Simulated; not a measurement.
# Cd/MgO/TaN: the effect of an inserted layer, part 6 of 8

Aim: how does a layer inserted at one face change the conductance of Cd/MgO/TaN? The lower electrode is Cd hcp(0001), the upper one TaN rock salt(111); the barrier is MgO rock salt(111) (O and O faces). In the first transport cell, after relaxation, the nearest pair of electrode and barrier is Cd–O at 2.04 Å, along the normal, at the lower face and N–O at 3.13 Å, at a slant, too long for a bond, at the upper one. A gap without bonds adds to the barrier. Added layers are forced onto the same net, whatever their own spacing. All share a net of side 3.03 Å, which strains the lower electrode by +0.0 %, the upper one by -3.0 % and the barrier by +0.8 %, against typed lattice constants near PBE's. The first steps treat the bulk electrodes alone.

PBE DFT, plane waves, PAW files (the session's first sound run).

So far, transmission at the Fermi level (a spin, zone mean): step 5 (T(E) of the junction, inserted clean, atomic planes in the barrier 7) 0.0932; step 6 (conductance on a fine mesh, inserted clean, atomic planes in the barrier 7) 0.0649. Also channels of the lower lead: step 5 0.632; step 6 0.621.

## 8. The open system: T(E), inserted 1 monolayer of Ag at the left face, gap between the electrodes 14 Å

This step: PBE DFT, plane waves, PAW files; ballistic transmission by layer matching between semi-infinite leads.

System of this step: Cd/1 monolayer of Ag/MgO/TaN. The cell holds 34 atoms: 11 Cd, 1 Ag, 4 O, 3 Mg, 8 N and 7 Ta. Its edges and angles: a = 3.030 Å, b = 3.030 Å, c = 75.387 Å, α = 90.0°, β = 90.0°, γ = 120.0°. Regions: left electrode, 11 atoms (11 Cd); barrier, 8 atoms (1 Ag, 4 O and 3 Mg); right electrode, 15 atoms (8 N and 7 Ta). Vacuum lies along c.

A wide window again for the changed junction, to set beside the clean one.

input.yaml

```yaml
crystal:
  lattice:
    - [3.03, 0.0, 0.0]
    - [-1.515, 2.6240569735, 0.0]
    - [0.0, 0.0, 75.3870418131]
  atoms:
    - { symbol: Cd, position: [0.0, 0.0, 0.0928541541] }
    - { symbol: Cd, position: [0.33333333, 0.66666667, 0.1318692191] }
    - { symbol: Cd, position: [0.0, 0.0, 0.170884284] }
    - { symbol: Cd, position: [0.33333333, 0.66666667, 0.2098993489] }
    - { symbol: Cd, position: [0.0, 0.0, 0.2489144138] }
    - { symbol: Cd, position: [0.33333333, 0.66666667, 0.2879294787] }
    - { symbol: Cd, position: [0.0, 0.0, 0.3269445436] }
    - { symbol: Cd, position: [0.33333333, 0.66666667, 0.3659596086] }
    - { symbol: Cd, position: [0.0, 0.0, 0.4049746735] }
    - { symbol: Cd, position: [0.33333333, 0.66666667, 0.4439897384] }
    - { symbol: Cd, position: [0.0, 0.0, 0.4789796217] }
    - { symbol: Ag, position: [0.33333333, 0.66666667, 0.5098073073] }
    - { symbol: O, position: [0.33333333, 0.66666667, 0.5370157282] }
    - { symbol: Mg, position: [0.66666667, 0.33333333, 0.5504584119] }
    - { symbol: O, position: [0.0, 0.0, 0.5678278417] }
    - { symbol: Mg, position: [0.33333333, 0.66666667, 0.583705009] }
    - { symbol: O, position: [0.66666667, 0.33333333, 0.599569396] }
    - { symbol: Mg, position: [0.0, 0.0, 0.617289066] }
    - { symbol: O, position: [0.33333333, 0.66666667, 0.6299331374] }
    - { symbol: "N", position: [0.66666667, 0.33333333, 0.6646485063] }
    - { symbol: Ta, position: [0.0, 0.0, 0.6770593467] }
    - { symbol: "N", position: [0.33333333, 0.66666667, 0.6947583082] }
    - { symbol: Ta, position: [0.66666667, 0.33333333, 0.7124572696] }
    - { symbol: "N", position: [0.0, 0.0, 0.7301562311] }
    - { symbol: Ta, position: [0.33333333, 0.66666667, 0.7478551926] }
    - { symbol: "N", position: [0.66666667, 0.33333333, 0.7655541541] }
    - { symbol: Ta, position: [0.0, 0.0, 0.7832531155] }
    - { symbol: "N", position: [0.33333333, 0.66666667, 0.800952077] }
    - { symbol: Ta, position: [0.66666667, 0.33333333, 0.8186510385] }
    - { symbol: "N", position: [0.0, 0.0, 0.83635] }
    - { symbol: Ta, position: [0.33333333, 0.66666667, 0.8540489614] }
    - { symbol: "N", position: [0.66666667, 0.33333333, 0.8717479229] }
    - { symbol: Ta, position: [0.0, 0.0, 0.8894468844] }
    - { symbol: "N", position: [0.33333333, 0.66666667, 0.9071458459] }
kpoints:
  mp_grid: { grid: [12, 12, 1] }
scf:
  occupations: { method: fermi_dirac, width: 0.1 }
  max_iter: 150
hamiltonian:
  xc: pbe
output:
  transmission:
    kmesh: [12, 12]
    e_range: [-4, 2]
    de: 0.1
    leads: [[4, 6], [26, 28]]
  dos: { projected: true, e_range: [-6, 5], de: 0.05 }
  write_potential: true
  write_density: true
  volumetric_format: npy
  elf: true
```

The run is started by

```sh
$ dft run input.yaml --threads 4 --pin off --max-ram 10240MiB --backend cpu --events-out ev --progress --plain --runs-dir out
```

Numbers of over 12 decimals in the logs are rounded to 6 here.

What it wrote:

```text
[...]
Crystal: 34 atoms, lattice volume = 599.394 Å³
Basis set: ecut = 420 eV, 11555 PW (Γ)
Bands: 255, of which v1, the nominal top of the filled ones, is band 212 counted from 1 (211 counted from 0)
Symmetry: 6 space group operations
[...]
k-points: 19 of 144 (time reversal used)
[...]
SCF iter   1: F=—  HF=-179046.253466 eV  |F-HF|=—  |Δ(HF+E_count)|=         —  Δρ=2.38e-2  dr2=1.12e3  ethr=1.77e-3  ⟨swp⟩=7.2  Hψ=19482  notcnv=0  defer=108
[...]
SCF iter  15: F=-179043.578169 eV  HF=-179043.578169 eV  |F-HF|=2.08e-8  |Δ(HF+E_count)|=   7.86e-9  Δρ=1.22e-6  dr2=2.21e-8  ethr=2.36e-11  ⟨swp⟩=12.4  Hψ=17924  notcnv=0
SCF 1 converged in 15 iterations: F = -179043.578169 eV  dr2 = 2.21e-8
[...]
transmission: 135 of 1330 steps passed
transmission: 267 of 1330 steps passed
[...]
transmission: 1330 of 1330 steps passed
[...]
SCF converged after 15 iterations
Free energy (F): -179043.578169 eV
[...]
Internal energy: -179043.096577 eV  (E = F + TS)
E sigma→0 (E₀):  -179043.337373 eV
Entropy (-TS):   -0.481592 eV (-14.164 meV/atom)
Fermi energy:    11.363399 eV
[...]
--- Band table (eV; the first three rows and the last of 19) ---
  k-point 0: bands = [... 208 lower, 10.7187, 10.7187, 11.0066, 11.0066, 11.0542, 11.0542, 11.1556, 11.3736, ... 39 higher]
  k-point 1: bands = [... 208 lower, 10.7505, 10.7916, 10.8102, 10.9637, 11.0353, 11.1192, 11.2732, 11.2886, ... 39 higher]
  k-point 2: bands = [... 208 lower, 10.7446, 10.8488, 10.8723, 11.0569, 11.1114, 11.1367, 11.1895, 11.2514, ... 39 higher]
  k-point 18: bands = [... 208 lower, 11.8840, 11.9017, 11.9067, 11.9866, 12.1812, 12.2075, 12.2214, 12.3143, ... 39 higher]
--- Transmission ---
  basis      : 73 plane waves across, 70 finite elements along
  points     : 19, standing for a mesh of 12 x 12
[...]
channels       : 6.319444e-1 a spin
[...]
slowest decay  : 0.0734 /Å at (0.4167, 0.0000)
[...]
channels       : 1.625000e0 a spin
[...]
slowest decay  : 0.0309 /Å at (0.3333, 0.3333)
  junction   : crystal 0 to crystal 1, 20.24 to 58.89 Å
    transmission   : 3.948881e-2 a spin
[...]
```

Run time: 4.9 min. Hardware: 4 threads of Arm Neoverse V1, shared host; peak memory 5 GiB; 19 min of CPU time.

This step gave:

* free energy: -179043.5782 eV
* Fermi energy: 11.36 eV
* transmission at the Fermi level (a spin, zone mean): 0.03949
* channels of the lower lead: 0.6319
* channels of the upper lead: 1.625
* potential step in the lower lead: 59.7 meV

One spin. The transmission, zone mean by energy, zero at the Fermi level:

```
energy (eV)  transmission, zone mean
      -4.00                   2.4e-5
      -3.80                  0.00382
      -3.60                   0.0237
      -3.40                  0.00733
      -3.20                  0.00284
      -3.00                  0.00702
      -2.80                   0.0273
      -2.60                   0.0623
      -2.30                  0.00391
      -2.10                  0.00657
      -1.90                   0.0639
      -1.70                   0.0442
      -1.50                   0.0370
      -1.30                   0.0304
      -1.20                   0.0954
      -1.10                   0.0699
      -1.00                    0.114
      -0.90                   0.0427
      -0.70                   0.0565
      -0.50                    0.119
      -0.30                   0.0353
      -0.10                    0.106
       0.00                   0.0395
       0.10                   0.0468
       0.30                   5.7e-4
       0.60                   1.2e-4
       0.80                   5.0e-5
       1.00                   2.6e-5
       1.20                   1.8e-5
       1.40                   1.9e-5
       1.60                   9.1e-6
       1.80                   3.9e-6
       2.00                   2.0e-6
```

One spin. The open channels, zone mean by energy, zero at the Fermi level:

```
energy (eV)  lower lead  upper lead
      -4.00       0.590       0.201
      -3.80       0.632       0.326
      -3.60       0.632       0.410
      -3.40       0.667       0.396
      -3.20       0.708       0.396
      -3.00       0.667       0.646
      -2.80       0.715       0.736
      -2.60       0.632       0.778
      -2.30       0.632       0.903
      -2.10       0.694       0.903
      -1.90       0.694       0.986
      -1.70       0.632        1.15
      -1.50       0.715        1.21
      -1.30       0.674        1.29
      -1.10       0.799        1.29
      -0.90       0.799        1.46
      -0.70       0.840         1.5
      -0.50       0.507        1.62
      -0.30       0.507        1.67
      -0.10       0.590        1.67
       0.00       0.632        1.62
       0.10       0.660        1.67
       0.30       0.910        1.81
       0.60       0.757        1.93
       0.80       0.799        2.06
       1.00        1.05        1.95
       1.20        1.02        2.08
       1.40        1.13        1.95
       1.60        1.13        1.85
       1.80        1.11        1.69
       2.00        1.24        1.65
```

Transmission over k1 and k2. At 0.0000 eV from the Fermi level; zeros and values more than six decades under the largest are shown at that floor.

log10 of the mean of each cell; the least values stand at a floor. Values, 12 rows by 12 columns:
```
-6.5 -6.5 -6.5 -6.5 -6.5 -6.5 -6.5 -6.5 -6.5 -4.2 -4.2 -6.5
-3.7 -6.5 -6.5 -1.4 -1.6 -1.4 -6.5 -6.5 -3.7 -4.2 -6.5 -4.2
-3.6 -6.5 -1.4 -1.3 -0.5 -0.5 -1.3 -1.4 -6.5 -3.6 -4.2 -4.2
-3.7 -6.5 -1.6 -0.5 -1.0 -1.4 -1.0 -0.5 -1.6 -6.5 -3.7 -6.5
-6.5 -6.5 -1.4 -0.5 -1.4 -2.4 -2.4 -1.4 -0.5 -1.4 -6.5 -6.5
-2.0 -6.5 -6.5 -1.3 -1.0 -2.4 -1.2 -2.4 -1.0 -1.3 -6.5 -6.5
-6.5 -6.5 -6.5 -1.4 -0.5 -1.4 -2.4 -2.4 -1.4 -0.5 -1.4 -6.5
-3.7 -6.5 -3.7 -6.5 -1.6 -0.5 -1.0 -1.4 -1.0 -0.5 -1.6 -6.5
-3.6 -4.2 -4.2 -3.6 -6.5 -1.4 -1.3 -0.5 -0.5 -1.3 -1.4 -6.5
-3.7 -4.2 -6.5 -4.2 -3.7 -6.5 -6.5 -1.4 -1.6 -1.4 -6.5 -6.5
-6.5 -6.5 -4.2 -4.2 -6.5 -6.5 -6.5 -6.5 -6.5 -6.5 -6.5 -6.5
-2.0 -6.5 -3.7 -3.6 -3.7 -6.5 -2.0 -6.5 -3.7 -3.6 -3.7 -6.5
```
Columns: k1 (b1) from -0.5 to 0.417; rows upwards: k2 (b2) from -0.5 to 0.417.

Open channels of the lower lead over k1 and k2. At 0.0000 eV from the Fermi level.

Ten even steps from '_' (0.00) to '@' (2.00):
```
__________________++++__
++____++++++____++++__++
++__++++++++++++__++++++
++__++++++++++++++__++__
____++++++++++++++++____
@@____++++++++++++++____
______++++++++++++++++__
++__++__++++++++++++++__
++++++++__++++++++++++__
++++__++++____++++++____
____++++________________
@@__++++++__@@__++++++__
```
Columns: k1 (b1) from -0.5 to 0.417; rows upwards: k2 (b2) from -0.5 to 0.417.

Open channels of the upper lead over k1 and k2. At 0.0000 eV from the Fermi level.

Ten even steps from '0' (0.00) to '9' (3.00):
```
333663333333
633636336303
366666666333
663699963663
336699996633
333699999633
333669999663
636636999636
333366666666
630363363633
333333336633
336363336363
```
Columns: k1 (b1) from -0.5 to 0.417; rows upwards: k2 (b2) from -0.5 to 0.417.

Projected DOS an atom over height of the atomic layer and energy from the Fermi level. Layers: Cd Cd Cd Cd Cd Cd Cd Cd Cd Cd Cd Ag O Mg O Mg O Mg O N Ta N Ta N Ta N Ta N Ta N Ta N Ta N; projections on atoms miss part of the total, and the computed bands can run out at the top of the range; a column is the mean of 3 neighbouring layers, the last of those left over.

Values in states/eV, 22 rows by 12 columns, each cell a mean:
```
0.02 0.02 0.02 0.06 0.02 0.00 0.13 0.56 0.60 0.51 0.50 0.24
0.03 0.05 0.04 0.09 0.02 0.00 0.11 0.43 0.53 0.41 0.77 0.30
0.04 0.03 0.03 0.08 0.02 0.00 0.27 0.51 0.64 0.44 0.79 0.27
0.05 0.05 0.05 0.10 0.02 0.00 0.71 0.67 1.05 0.66 0.98 0.22
0.07 0.06 0.06 0.10 0.01 0.00 0.59 0.67 1.16 0.74 0.92 0.21
0.09 0.09 0.09 0.14 0.02 0.00 0.40 0.49 0.92 0.54 0.73 0.22
0.12 0.10 0.11 0.13 0.02 0.00 0.43 0.53 0.90 0.58 0.88 0.30
0.15 0.15 0.12 0.14 0.03 0.00 0.52 0.46 0.81 0.46 0.68 0.29
0.18 0.15 0.19 0.18 0.04 0.00 0.26 0.31 0.56 0.37 0.54 0.30
0.14 0.19 0.18 0.18 0.15 0.12 0.60 0.31 0.57 0.35 0.38 0.27
0.07 0.06 0.07 0.18 1.10 0.41 1.54 0.34 0.45 0.30 0.35 0.29
0.14 0.14 0.13 0.25 1.62 0.68 0.70 0.34 0.43 0.32 0.33 0.44
0.20 0.17 0.17 0.22 1.09 0.67 0.53 0.24 0.36 0.23 0.27 0.79
0.20 0.20 0.22 0.32 0.77 0.32 0.34 0.19 0.29 0.21 0.49 2.03
0.22 0.21 0.19 0.26 0.50 0.37 0.31 0.15 0.26 0.18 0.28 1.09
0.26 0.25 0.26 0.55 0.51 0.38 0.33 0.11 0.20 0.16 0.33 1.02
0.27 0.28 0.26 1.02 0.67 0.67 1.25 0.36 0.16 0.11 0.19 0.60
0.24 0.23 0.22 1.75 0.45 0.38 0.77 0.23 0.10 0.07 0.34 0.77
0.26 0.23 0.24 1.32 0.24 0.08 0.06 0.07 0.08 0.14 0.27 0.49
0.24 0.25 0.26 1.70 0.37 0.01 0.18 0.16 0.15 0.22 0.09 0.02
0.19 0.19 0.19 0.64 0.06 0.00 0.65 0.36 0.29 0.35 0.25 0.04
0.21 0.19 0.21 0.15 0.00 0.00 0.28 0.47 0.48 0.64 0.55 0.05
```
Columns: height of the atomic layer (Å) from 9.94 to 68.4 (not evenly spaced); rows upwards: energy from the Fermi level (eV) from -6 to 5.

Valence density in the ca plane at fractional y = 0.667, with atoms of Cd and Ag and O and Mg and N and Ta within 0.2 Å of it. It is the smooth field of the valence electrons, not physical close to the nuclei.

Values in e/Å³, 5 rows by 16 columns, each cell a mean:
```
 0  0  0  1  0  0  0  0  0  0  0  0  0  0  0  0
 1  0  0  1  0  1  0  0  0  0  0  0  0  0  0  0
 8  3  0  0  0  8  3  3  1  0  1  6  0  0  3  1
13  4  0  0  0 11  4  4  2  0  1 11  0  0  4  2
 2  1  0  0  0  2  1  1  0  0  0  1  0  0  1  0
```
Columns run along c (16.0 Å, from fractional 0.44 to 0.65 of the cell), rows up along a (3.0 Å). Atoms in or near the plane, at fractional coordinates: Cd at (0.44, 0.33), Ag at (0.51, 0.33), O at (0.54, 0.33), Mg at (0.58, 0.33), O at (0.63, 0.33).

ELF in the ca plane at fractional y = 0.667, with atoms of Cd and Ag and O and Mg and N and Ta within 0.2 Å of it. It is the smooth field of the valence electrons, not physical close to the nuclei.

Ten even steps from '0' (0.03) to '9' (0.83), each cell a mean:
```
11122222221233211111100011000268741147861000
11122222221233211111100000000268741158861000
11112222121122111123211367410146510025641015
21124554212222222356531699951012102201210269
21136985312333322479852876982000033330000488
21136996312333322479852875882000033330000488
21124664212222222356631799961011013310110279
11112332122122221233311378610145510015530026
```
Columns run along c (16.0 Å, from fractional 0.42 to 0.63 of the cell), rows up along a (3.0 Å). Atoms in or near the plane, at fractional coordinates: Cd at (0.44, 0.33), Ag at (0.51, 0.33), O at (0.54, 0.33), Mg at (0.58, 0.33).

Electrostatic potential energy in the ca plane at fractional y = 0.667, with atoms of Cd and Ag and O and Mg and N and Ta within 0.2 Å of it. With pseudopotentials it is smooth inside the atoms' cores, unlike the true potential.

Values in eV, 5 rows by 16 columns, each cell a mean:
```
 10  12   8  -3  11  12  14  16   8  11  15  14  14   9  12  18
  3   7  10   3  11   4  11  15  10  13  13   9  14  11  12  18
-15  -5  12  11   8 -21  -5 -10   4  15   2 -20  12  15 -10   7
-18  -8  12  12   7 -26  -8 -19   0  15  -2 -28  11  15 -18   2
 -5   3  11   6  10  -5   6  11  11  14  10   1  14  12   9  16
```
Columns run along c (16.0 Å, from fractional 0.44 to 0.65 of the cell; values clipped at the 3rd and 97th percentile), rows up along a (3.0 Å). Atoms in or near the plane, at fractional coordinates: Cd at (0.44, 0.33), Ag at (0.51, 0.33), O at (0.54, 0.33), Mg at (0.58, 0.33), O at (0.63, 0.33).

At the Fermi level the transmission is 0.039, as a zone mean for one spin on this coarse mesh. In the worse lead the potential repeats within 60 meV, which the program flags as too much for a lead, so G carries that doubt.

[end of part 6 of 8]

[Logs are printed without paths, hosts, clocks, repeated set-up lines and the standing remarks that a program may print on its own settings, such as how far it seeks lower states.]

[Hosts, paths, dates, database ids (printed as entryN), source tags and the programs' standing remarks are cut or masked in the printed files.]
